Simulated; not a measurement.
Computed results, one entry a study.

```xyz
5
Lattice="4.098 0.000 0.000 0.000 4.098 0.000 0.000 0.000 4.098" Properties=species:S:1:pos:R:3 pbc="T T T" subject="Is AgBRu3 (Ru3AgB antiperovskite) a stable metal?" method="DFT PBE, scalar-relativistic, plane waves, PAW" program="unnamed code" settings_of_one_run="cutoff 420 eV, 6×6×6 k-mesh, Methfessel-Paxton occupations, smearing width 0.2 eV, 2×2×2 q-mesh" cost="6 runs, 7.6 min in all on 4 threads of Arm Neoverse V1, shared host (the runs of this entry)" notes="The structure was built from a prototype and need not be the compound’s stable phase. The program’s warnings: vibrations at or below zero. The structure is a hand-built model. The structure was built by hand as an ordered model, and its stability against other phases was not tested." phonon_run_of_the_rows_without_a_label_of_their_own="PBE, q 2×2×2, k 6×6×6" softest_mode_on_the_q_mesh="-75.8 cm⁻¹ at q = (0.5, 0, 0)" highest_frequency_solved_or_plainly_interpolated="702 cm⁻¹"
Ag    0.000    0.000    0.000
Ru    2.049    2.049    0.000
Ru    2.049    0.000    2.049
Ru    0.000    2.049    2.049
B     2.049    2.049    2.049
```

[Logs are printed without paths, hosts, clocks, repeated set-up lines and the standing remarks that a program may print on its own settings, such as how far it seeks lower states.]

[Hosts, paths, dates, database ids (printed as entryN), source tags and the programs' standing remarks are cut or masked in the printed files.]
